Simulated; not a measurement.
# Sb (R-3m, 2 atoms in the cell): modes against biaxial strain in the (0001) plane, that of a and b

Wanted: the shifts of the zone-centre modes of Sb (R-3m, 2 atoms in the cell) with strain.

Method: DFT PBEsol, scalar-relativistic, plane waves, PAW; PAW set soft_1.

## (1) Set-up

The structure is trigonal, space group R-3m (No. 166). The conventional cell has a = 4.308 Å, b = 4.308 Å, c = 11.274 Å, α = 90.00°, β = 90.00°, γ = 120.00°. Nearest to Sb lie 3 Sb at 2.91 Å.

Structure file:

```cif
data_structure
_symmetry_space_group_name_H-M 'P 1'
_symmetry_Int_Tables_number 1
_cell_length_a 4.5067
_cell_length_b 4.5067
_cell_length_c 4.5067
_cell_angle_alpha 57.110
_cell_angle_beta 57.110
_cell_angle_gamma 57.110
_cell_volume 60.41
loop_
_atom_site_label
_atom_site_type_symbol
_atom_site_fract_x
_atom_site_fract_y
_atom_site_fract_z
_atom_site_occupancy
Sb1 Sb 0.23349 0.23349 0.23349 1
Sb2 Sb 0.76651 0.76651 0.76651 1
```

## (2) Relaxation

Harmonic phonons are second derivatives at a point where the forces vanish, and they are wanted at zero stress, so atoms and cell are relaxed first.

input.yaml reads:

```yaml
crystal:
  lattice:
    - [2.1542, 1.2437279499, 3.758]
    - [-2.1542, 1.2437279499, 3.758]
    - [0.0, -2.4874558998, 3.758]
  atoms:
    - { symbol: Sb, position: [0.23349, 0.23349, 0.23349] }
    - { symbol: Sb, position: [0.76651, 0.76651, 0.76651] }
kpoints:
  mp_grid: { grid: [12, 12, 12] }
hamiltonian:
  xc: pbesol
  pseudopotentials: { kind: paw, paw: { folder: soft_1 }, xc_functional: pbe }
scf:
  occupations: { method: gaussian, width: 0.1 }
output:
  forces: true
  stress: true
  eigenvalues: true
  write_density: true
  write_potential: true
  elf: true
  volumetric_format: npy
relax:
  adjacent_minimum: "off"
  f_tol: 0.005
  max_steps: 80
  cell: { stress_tol: 0.05 }
```

On the command line:

```
> dft run input.yaml --threads 4 --pin off --max-ram 10240MiB --backend cpu --events-out ev --progress --plain --runs-dir out
```

Numbers of over 12 decimals in the logs are rounded to 6 here.

The log of the run:

```text
Engine: dft, x86_64-unknown-linux-gnu
Pseudopotentials: kind: paw
Pseudopotential: Sb, paw, valence charge 15, recommended cutoff 420 eV (normal), soft_1/Sb.paw
Functional definition: PBEsol
  exchange = pbesol_x
  correlation = pbesol_c
Crystal: 2 atoms, lattice volume = 60.411 Å³
Basis set: ecut = 420 eV, 1195 PW (Γ), exchange–correlation on 64×64×64 points (8 copies of the dense FFT grid, shifted against one another)
Bands: 19, of which v1, the nominal top of the filled ones, is band 15 counted from 1 (14 counted from 0)
Symmetry: 12 space group operations
Space group: R-3m (ITA 166), of the structure as read, at distance tolerance 3.9e-5 Å
k-points: 189 of 1728
Non-local potential: Sb, projectors of the file, l = 0: 2, l = 1: 2, l = 2: 2, l = 3: 1
PAW form: soft (Blöchl's): semilocal exchange-correlation on the pseudo side does not see the compensation charge
PAW frozen core: Sb, regenerated for the run's functional, and the local potential with it (the file was generated under x = pbe(κ = 0.804, μ = 0.219515), c = pbe(β = 0.066725))
PAW one-centre angular grid: Sb, 590 points (default); XC on 64 Gauss nodes
Initial density: superposition of atomic densities (chi_scale 0.1, normalization cell)
Initial wavefunctions: pseudopotential atomic-orbital guess
Functional: x = pbesol(κ = 0.804, μ = 0.123457), c = pbesol(β = 0.046)
SCF iter   1: F=—  HF=-12816.335715 eV  |F-HF|=—  |Δ(HF+E_count)|=         —  Δρ=1.51e-2  dr2=1.03e-1  ethr=3.10e-3  ⟨swp⟩=6.1  Hψ=19271  notcnv=0
preconditioner: auto → none  [insulator: Δε(μ)=0.148 eV  Ē_g=8.673 eV  σ=0.100 eV  W_gap=0.65  n_scr=14 (ndim 8)  ℏωp=15.1 eV  f_vac=0.000  D(μ)=0.11/eV (n_scr^D=0)  ε∞_Penn≈4.0]
SCF iter   2: F=—  HF=-12816.323953 eV  |F-HF|=—  |Δ(HF+E_count)|=   1.18e-2  Δρ=7.23e-3  dr2=2.29e-2  ethr=3.45e-4  ⟨swp⟩=1.1  Hψ=5135  notcnv=0
SCF iter   3: F=—  HF=-12816.322806 eV  |F-HF|=—  |Δ(HF+E_count)|=   1.15e-3  Δρ=6.18e-4  dr2=2.87e-4  ethr=7.63e-5  ⟨swp⟩=2.0  Hψ=5905  notcnv=0
SCF iter   4: F=—  HF=-12816.322729 eV  |F-HF|=—  |Δ(HF+E_count)|=   7.65e-5  Δρ=2.94e-4  dr2=5.48e-5  ethr=9.57e-7  ⟨swp⟩=2.0  Hψ=6429  notcnv=0
SCF iter   5: F=—  HF=-12816.322716 eV  |F-HF|=—  |Δ(HF+E_count)|=   1.31e-5  Δρ=9.37e-5  dr2=6.50e-6  ethr=1.83e-7  ⟨swp⟩=2.3  Hψ=6481  notcnv=0
SCF iter   6: F=—  HF=-12816.322715 eV  |F-HF|=—  |Δ(HF+E_count)|=   1.72e-6  Δρ=1.73e-5  dr2=2.06e-7  ethr=2.17e-8  ⟨swp⟩=3.0  Hψ=6426  notcnv=0
SCF iter   7: F=-12816.322715 eV  HF=-12816.322715 eV  |F-HF|=2.83e-9  |Δ(HF+E_count)|=   5.72e-8  Δρ=2.31e-6  dr2=2.95e-9  ethr=3.33e-10  ⟨swp⟩=10.2  Hψ=28072  notcnv=0
SCF 1 converged in 7 iterations: F = -12816.322715 eV  dr2 = 2.95e-9
  greatest PAW one-centre occupation: 0.996 electrons in one spin orbital (limit 2), on the Sb atom at site 1 (counted from 0), in its partial waves of l = 2
relax step   1: F+E_penalty+E_count = -12816.32271466 eV  Δ(F+E_penalty+E_count) = +0.000e0 eV  max|allowed force component| = 1.395e-1 eV/Å  Δτ_max = 0.0000 Å  P = +0.047 GPa  Ω = 60.411 Å³  (7 SCF iters, dr2 threshold 1.00e-7 eV, accepted)
Crystal: 2 atoms, lattice volume = 60.150 Å³
Basis set: ecut = 420 eV, 1171 PW (Γ), exchange–correlation on 64×64×64 points (8 copies of the dense FFT grid, shifted against one another)
Initial density: handed on by an earlier stage of this run
Initial wavefunctions: those handed on with the density
iter 1 solved again at ethr=2.30e-6 eV; its pass at ethr=3.10e-3 eV (dr2=6.90e-4 eV) is discarded
SCF iter   1: F=—  HF=-12816.326015 eV  |F-HF|=—  |Δ(HF+E_count)|=         —  Δρ=1.14e-3  dr2=6.91e-4  ethr=2.30e-6  ⟨swp⟩=3.2  Hψ=24106  notcnv=0
preconditioner: auto → none  [insulator: Δε(μ)=0.132 eV  Ē_g=8.643 eV  σ=0.100 eV  W_gap=0.64  n_scr=14 (ndim 8)  ℏωp=15.1 eV  f_vac=0.001  D(μ)=0.16/eV (n_scr^D=0)  ε∞_Penn≈4.1]
SCF iter   2: F=—  HF=-12816.325852 eV  |F-HF|=—  |Δ(HF+E_count)|=   1.62e-4  Δρ=5.28e-4  dr2=8.79e-5  ethr=2.30e-6  ⟨swp⟩=2.7  Hψ=6252  notcnv=0
SCF iter   3: F=—  HF=-12816.325846 eV  |F-HF|=—  |Δ(HF+E_count)|=   6.39e-6  Δρ=1.63e-4  dr2=9.45e-6  ethr=2.93e-7  ⟨swp⟩=2.2  Hψ=4215  notcnv=0
iter 4 did not close the SCF: its close was put off for the readings that it lacked (scf_convergence_deferred on its scf_iter line)
SCF iter   4: F=-12816.325846 eV  HF=-12816.325846 eV  |F-HF|=6.82e-9  |Δ(HF+E_count)|=   3.62e-7  Δρ=2.64e-5  dr2=1.75e-7  ethr=3.15e-8  ⟨swp⟩=3.0  Hψ=6471  notcnv=0
iter 5 did not close the SCF: its close was put off for the readings that it lacked (scf_convergence_deferred on its scf_iter line)
SCF iter   5: F=-12816.325846 eV  HF=-12816.325846 eV  |F-HF|=9.24e-10  |Δ(HF+E_count)|=   2.44e-8  Δρ=4.39e-6  dr2=6.59e-9  ethr=5.84e-10  ⟨swp⟩=2.1  Hψ=6442  notcnv=0
SCF iter   6: F=-12816.325846 eV  HF=-12816.325846 eV  |F-HF|=0.00e0  |Δ(HF+E_count)|=  3.27e-11  Δρ=2.91e-7  dr2=3.07e-11  ethr=2.20e-11  ⟨swp⟩=6.0  Hψ=20977  notcnv=0
SCF 2 converged in 6 iterations: F = -12816.325846 eV  dr2 = 3.07e-11
relax step   2: F+E_penalty+E_count = -12816.32584567 eV  Δ(F+E_penalty+E_count) = -3.131e-3 eV  max|allowed force component| = 6.028e-2 eV/Å  Δτ_max = 0.0247 Å  P = -0.387 GPa  Ω = 60.150 Å³  energy of the carried Pulay correction = +2.767e-5 eV  (6 SCF iters, dr2 threshold 2.00e-7 eV, accepted)
Crystal: 2 atoms, lattice volume = 59.758 Å³
Basis set: ecut = 420 eV, 1183 PW (Γ), exchange–correlation on 64×64×64 points (8 copies of the dense FFT grid, shifted against one another)
iter 1 solved again at ethr=1.49e-7 eV; its pass at ethr=3.10e-3 eV (dr2=4.48e-5 eV) is discarded
SCF iter   1: F=—  HF=-12816.327355 eV  |F-HF|=—  |Δ(HF+E_count)|=         —  Δρ=2.52e-4  dr2=3.85e-5  ethr=1.49e-7  ⟨swp⟩=3.0  Hψ=24600  notcnv=0
preconditioner: auto → none  [insulator: Δε(μ)=0.128 eV  Ē_g=8.679 eV  σ=0.100 eV  W_gap=0.55  n_scr=14 (ndim 8)  ℏωp=15.2 eV  f_vac=0.000  D(μ)=0.12/eV (n_scr^D=0)  ε∞_Penn≈4.1]
SCF iter   2: F=—  HF=-12816.327351 eV  |F-HF|=—  |Δ(HF+E_count)|=   3.54e-6  Δρ=1.26e-4  dr2=6.92e-6  ethr=1.28e-7  ⟨swp⟩=1.5  Hψ=3737  notcnv=0
SCF iter   3: F=—  HF=-12816.327352 eV  |F-HF|=—  |Δ(HF+E_count)|=   7.89e-7  Δρ=2.81e-5  dr2=4.86e-7  ethr=2.31e-8  ⟨swp⟩=2.0  Hψ=6342  notcnv=0
iter 4 did not close the SCF: its close was put off for the readings that it lacked (scf_convergence_deferred on its scf_iter line)
SCF iter   4: F=-12816.327352 eV  HF=-12816.327352 eV  |F-HF|=2.75e-9  |Δ(HF+E_count)|=   7.73e-8  Δρ=7.52e-6  dr2=1.77e-8  ethr=1.62e-9  ⟨swp⟩=3.0  Hψ=6514  notcnv=0
iter 5 did not close the SCF: its close was put off for the readings that it lacked (scf_convergence_deferred on its scf_iter line)
SCF iter   5: F=-12816.327352 eV  HF=-12816.327352 eV  |F-HF|=7.71e-10  |Δ(HF+E_count)|=   5.15e-9  Δρ=1.17e-6  dr2=9.72e-10  ethr=5.88e-11  ⟨swp⟩=2.4  Hψ=5230  notcnv=0
SCF iter   6: F=-12816.327352 eV  HF=-12816.327352 eV  |F-HF|=2.36e-11  |Δ(HF+E_count)|=  3.58e-10  Δρ=2.62e-7  dr2=5.19e-11  ethr=3.24e-12  ⟨swp⟩=5.0  Hψ=20340  notcnv=0
SCF 3 converged in 6 iterations: F = -12816.327352 eV  dr2 = 5.19e-11
relax step   3: F+E_penalty+E_count = -12816.32735210 eV  Δ(F+E_penalty+E_count) = -1.506e-3 eV  max|allowed force component| = 1.226e-2 eV/Å  Δτ_max = 0.0002 Å  P = -0.065 GPa  Ω = 59.758 Å³  energy of the carried Pulay correction = +6.929e-5 eV  (6 SCF iters, dr2 threshold 2.00e-7 eV, accepted)
[...]
relax step   4: F+E_penalty+E_count = -12816.32747701 eV  Δ(F+E_penalty+E_count) = -1.249e-4 eV  max|allowed force component| = 8.023e-4 eV/Å  Δτ_max = 0.0003 Å  P = +0.002 GPa  Ω = 59.652 Å³  energy of the carried Pulay correction = +8.053e-5 eV  (4 SCF iters, dr2 threshold 8.41e-8 eV, accepted)
Basis set: ecut = 420 eV, 1183 PW (Γ), exchange–correlation on 60×60×60 points (8 copies of the dense FFT grid, shifted against one another)
Initial wavefunctions: pseudopotential atomic-orbital guess (no wavefunctions were taken with the density)
iter 1 solved again at ethr=4.44e-7 eV; its pass at ethr=3.10e-3 eV (dr2=1.33e-4 eV) is discarded
SCF iter   1: F=—  HF=-12816.327399 eV  |F-HF|=—  |Δ(HF+E_count)|=         —  Δρ=1.74e-5  dr2=5.87e-8  ethr=4.44e-7  ⟨swp⟩=3.3  Hψ=29030  notcnv=0
eigensolver tolerance schedule: the retry pair's looser diagonalisation over-reported the residual by 2264.97 of it (diagonalisation noise at 0.48 of the residual, at the tolerance the schedule requests for it); recorded, not acted on — ethr = c·dr2/N_el stays at c = 1.0e-1
preconditioner: auto → Kerker (q_TF=auto, 2.433 Å⁻¹)  [metal: Δε(μ)=0.121 eV  Ē_g=8.687 eV  σ=0.100 eV  W_gap=0.50  n_scr=14 (ndim 8)  ℏωp=15.2 eV  f_vac=0.000  D(μ)=0.12/eV (n_scr^D=0)]
SCF iter   2: F=—  HF=-12816.327400 eV  |F-HF|=—  |Δ(HF+E_count)|=   8.14e-7  Δρ=8.49e-6  dr2=9.81e-9  ethr=1.96e-10  ⟨swp⟩=2.9  Hψ=7779  notcnv=0
SCF iter   3: F=—  HF=-12816.327400 eV  |F-HF|=—  |Δ(HF+E_count)|=   1.94e-8  Δρ=2.03e-6  dr2=1.29e-9  ethr=3.27e-11  ⟨swp⟩=2.0  Hψ=6423  notcnv=0
SCF iter   4: F=—  HF=-12816.327400 eV  |F-HF|=—  |Δ(HF+E_count)|=  5.86e-10  Δρ=9.00e-7  dr2=3.89e-10  ethr=4.28e-12  ⟨swp⟩=2.0  Hψ=6431  notcnv=0
SCF iter   5: F=—  HF=-12816.327400 eV  |F-HF|=—  |Δ(HF+E_count)|=  1.75e-10  Δρ=2.38e-7  dr2=4.31e-11  ethr=1.30e-12  ⟨swp⟩=3.0  Hψ=6443  notcnv=0
SCF iter   6: F=-12816.327400 eV  HF=-12816.327400 eV  |F-HF|=0.00e0  |Δ(HF+E_count)|=    0.00e0  Δρ=5.30e-8  dr2=2.93e-12  ethr=1.00e-12  ⟨swp⟩=6.1  Hψ=16802  notcnv=0
SCF 5 converged in 6 iterations: F = -12816.327400 eV  dr2 = 2.93e-12
relax step   5: F+E_penalty+E_count = -12816.32740029 eV  Δ(F+E_penalty+E_count) = +7.672e-5 eV  max|allowed force component| = 8.559e-4 eV/Å  Δτ_max = 0.0000 Å  P = +0.001 GPa  Ω = 59.652 Å³  stress off target by 8.02e-3 GPa  SCF on the basis re-selected at this cell (its energy is not comparable with the rows above)  (6 SCF iters)
basis re-selected at this cell: Δ(F+E_penalty+E_count) = +7.672e-5 eV, ΔP = -0.001 GPa vs the last step (what re-selecting the basis moved, of the pressure what is left beyond the Pulay correction that the steps carried, after the strain that the cell walked since its last selection, with what the two solves' SCF thresholds leave and, on support functions, any second-order correction that the steps lacked; it is no measure of the basis error at this ecutwfc). The dense FFT grid was sized anew with the basis: this SCF ran on 30×30×30 points, the steps before it on 32×32×32, so part of this shift can come from that change (see relax.cell in the input reference). [rest of the remark cut]
SCF converged after 6 iterations
Free energy (F): -12816.327400 eV
Harris-Foulkes:  -12816.327400 eV  (|F-HF|=0.00e0)
Internal energy: -12816.326801 eV  (E = F + TS)
E sigma→0 (E₀):  -12816.327101 eV
Entropy (-TS):   -0.000599 eV (-0.300 meV/atom)
Fermi energy:    10.262900 eV
--- Per-component energies (eV) ---
  E_band       = -329.648467
  E_kinetic    = 326.156758
  E_local      = -3141.007706  (includes V_loc(G=0)·N_el)
  E_nonlocal   = 782.525684
  E_hartree    = 1299.199043
  E_xc         = -196.716144
  E_vxc        = -181.948719  (∫ρ·V_xc dr)
  E_paw        = -8934.982780  (= ΣΔE_a)
  E_vpaw       = -713.772802  (= ΣTr[D̂ρ^β])
  E_aug_tail   = 0.000269  (compensation charges beyond the density's cutoff)
  E_ewald      = -2952.165636
  E_core_change = 0.663710  (= ΣΔE_core)
  E_smearing   = -0.000599  (= −TS)
  E_closure    = -0.000000  (closes the sum)
  Σ components = -12816.327400   (vs F -12816.327400, Δ=0.00e0)
--- Forces (eV/Å), atoms counted from 1 ---
  atom   1  Sb     0.00000000     0.00000000     0.00085590
  atom   2  Sb    -0.00000000    -0.00000000    -0.00085590
  max |Σ_I F_I| component: 1.10e-17 eV/Å
--- Stress (GPa, compression-positive) ---
       -0.002779       0.000000       0.000000
        0.000000      -0.002779       0.000000
        0.000000       0.000000       0.008020
  P = ⅓ Tr σ = 0.0008 GPa (0.008 kbar)
--- Band table (eV; the first three rows and the last of 189) ---
  k-point 0: bands = [... 11 lower, 5.5642, 8.3470, 8.4988, 8.4988, 12.6252, 13.1208, 13.1208, 15.3090]
  k-point 1: bands = [... 11 lower, 5.1918, 8.3704, 8.4892, 8.6735, 12.5380, 12.8939, 12.8981, 14.9950]
  k-point 2: bands = [... 11 lower, 4.3343, 8.3898, 8.4706, 9.0239, 12.1751, 12.3456, 12.3569, 14.8396]
  k-point 188: bands = [... 11 lower, 1.1623, 9.0514, 9.0514, 9.8289, 10.2770, 10.2770, 11.2359, 17.5685]
--- Relaxed structure (4 steps of the walk, 4 accepted, 1 SCFs on fresh bases) ---
  F+E_penalty+E_count = -12816.32740029 eV   max|allowed force component| = 8.559e-4 eV/Å   (the final SCF, on the basis selected at the relaxed cell)
  cell:  # Å, volume = 59.6524 Å³
    - [2.161151, 1.247741, 3.686948]
    - [-2.161151, 1.247741, 3.686948]
    - [0, -2.495482, 3.686948]
  atoms:
    - { symbol: Sb, position: [0.235690, 0.235690, 0.235690] }
    - { symbol: Sb, position: [0.764310, 0.764310, 0.764310] }
```

The job ended after 44 s (4 threads of Intel Xeon at 2.50GHz (Skylake/Cascade Lake), shared host; peak memory 0.52 GiB).

Relaxation path:

```
step  energy less that of the first step (eV)  largest force component (eV/Å)  pressure (GPa)  volume (Å³)
   1                                   0.0000                          0.1395            0.05        60.41
   2                                  -0.0031                          0.0603           -0.39        60.15
   3                                  -0.0046                          0.0123           -0.07        59.76
   4                                  -0.0048                          0.0008            0.00        59.65
  5*                                  -0.0047                          0.0009            0.00        59.65
```

Relaxation steps marked * repeat the geometry before them on a plane-wave basis chosen anew for their cell, so energy and pressure can jump there.

The run keeps the 12 symmetry operations that it works with, so distortions that break them were not tested.

| conventional cell, symmetrised | before | after | change |
| --- | --- | --- | --- |
| a (Å) | 4.308 | 4.322 | +0.3 % |
| b (Å) | 4.308 | 4.322 | +0.3 % |
| c (Å) | 11.274 | 11.061 | -1.9 % |
| volume (Å³/atom) | 30.21 | 29.83 | -1.3 % |

The atoms that moved most (Å, as changes of fractional coordinates times the final cell):

```csv
atom,dx,dy,dz,length
Sb1,0.000,0.000,0.024,0.024
Sb2,0.000,0.000,-0.024,0.024
```

The relaxed structure:

```cif
data_structure
_symmetry_space_group_name_H-M 'P 1'
_symmetry_Int_Tables_number 1
_cell_length_a 4.4521
_cell_length_b 4.4521
_cell_length_c 4.4521
_cell_angle_alpha 58.081
_cell_angle_beta 58.081
_cell_angle_gamma 58.081
_cell_volume 59.65
loop_
_atom_site_label
_atom_site_type_symbol
_atom_site_fract_x
_atom_site_fract_y
_atom_site_fract_z
_atom_site_occupancy
Sb1 Sb 0.23569 0.23569 0.23569 1
Sb2 Sb 0.76431 0.76431 0.76431 1
```

This step gave:

```yaml
pressure: 8.21e-4 GPa
volume_per_atom: 29.83 Å³
gap_on_the_k_mesh: 0 eV
```

ELF in the ac plane of the conventional cell at fractional y = 0.000, with atoms of Sb within 0.2 Å of it. It is the smooth field of the valence electrons, not physical close to the nuclei.

Ten even steps from '_' (0.03) to '@' (0.62), each cell a mean:
```
______..--++****++==::..____
::::::--++****##****==--::::
++++++****##******##****++++
++++**######******##%%##**++
..::++####**====++####**--..
__..==**##==::..--**##++::__
..--++##**--....::++##**==::
**##%%##++--::::::--**######
%%##++====++****++==--++**##
::::::::==**######**--::::::
____..--++##%%%%%%##==::____
____..--**%%@@@@@@##++::____
____..--**%%@@@@@@##++::____
____..--++##%%%%##**==::..__
====----==**######++--::--==
%%%%##++====++++======**##%%
++**####++--::..::==**##**++
__..++****==....::++##**--..
__..==**##++--::==**##++::__
::--++##%%**++++**####**==--
++****######******######**++
======++************++++====
......::==********++--::....
______..--==++**++==::..____
```
Columns run along a (4.3 Å), rows up along c (11.1 Å), edges of the conventional cell, whose origin can differ from the input's. Atoms in or near the plane, at fractional coordinates: Sb at (0.00, 0.24), Sb at (0.00, 0.76).

Electrostatic potential energy in the ac plane of the conventional cell at fractional y = 0.000, with atoms of Sb within 0.2 Å of it. With pseudopotentials it is smooth inside the atoms' cores, unlike the true potential.

Ten even steps from '_' (-31 eV) to '@' (14 eV), each cell a mean:
```
@@@@@@@@@@@@@@@@@@@@@@@@@@@@
@@@@@@@@@@@@%%%%%%@@@@@@@@@@
%%%%@@@@@@%%%%%%%%@@@@@@@@%%
--++##%%@@@@@@%%@@@@%%%%**==
____::**%%@@@@@@@@@@%%==..__
____..++%%@@@@@@@@@@##--____
____::**%%@@@@@@@@@@%%++..__
==++##%%@@@@@@@@@@@@@@%%**==
@@@@@@@@@@@@@@@@@@@@@@@@@@@@
@@@@@@@@@@@@%%%%%%@@@@@@@@@@
@@@@@@@@@@%%%%%%%%@@@@@@@@@@
@@@@@@@@@@@@%%%%%%@@@@@@@@@@
@@@@@@@@@@%%%%%%%%@@@@@@@@@@
@@@@@@@@@@%%%%%%%%@@@@@@@@@@
@@@@@@@@@@@@%%%%%%@@@@@@@@@@
%%%%@@@@@@@@@@@@@@@@@@@@%%%%
..--++%%@@@@@@@@@@@@%%##==::
____..**%%@@@@@@@@@@##--____
____..++%%@@@@@@@@@@##--____
__..==##%%@@@@@@@@@@%%**::__
**##%%@@@@@@%%%%%%@@@@%%##**
@@@@@@@@@@%%%%%%%%@@@@@@@@@@
@@@@@@@@@@@@%%%%%%@@@@@@@@@@
@@@@@@@@@@@@@@@@@@@@@@@@@@@@
```
Columns run along a (4.3 Å; values clipped at the 3rd and 97th percentile), rows up along c (11.1 Å), edges of the conventional cell, whose origin can differ from the input's. Atoms in or near the plane, at fractional coordinates: Sb at (0.00, 0.24), Sb at (0.00, 0.76).

Valence density in the ac plane of the conventional cell at fractional y = 0.000, with atoms of Sb within 0.2 Å of it. It is the smooth field of the valence electrons, not physical close to the nuclei.

Ten steps, logarithmic in the rise over the least value, from '0' (0 e/Å³) to '9' (14 e/Å³), each cell a mean:
```
00000111110000
00001111111000
11111111111111
43221111111233
87531111112368
98631100012479
87421000012367
43211000011233
11111111111111
00001111111000
00001122211000
00001222211000
00001122211000
00001122211000
00001111110000
22111111111112
54321000011245
98531100012468
98632100012479
76421111112356
22211111111122
11111111111111
00001111110000
00000111110000
```
Columns run along a (4.3 Å), rows up along c (11.1 Å), edges of the conventional cell, whose origin can differ from the input's. Atoms in or near the plane, at fractional coordinates: Sb at (0.00, 0.24), Sb at (0.00, 0.76).

In this step the volume went from 30.21 to 29.83 Å³/atom.

(Continued in part 2 of 3.)

[Logs are printed without paths, hosts, clocks, repeated set-up lines and the standing remarks that a program may print on its own settings, such as how far it seeks lower states.]

[Hosts, paths, dates, database ids (printed as entryN), source tags and the programs' standing remarks are cut or masked in the printed files.]
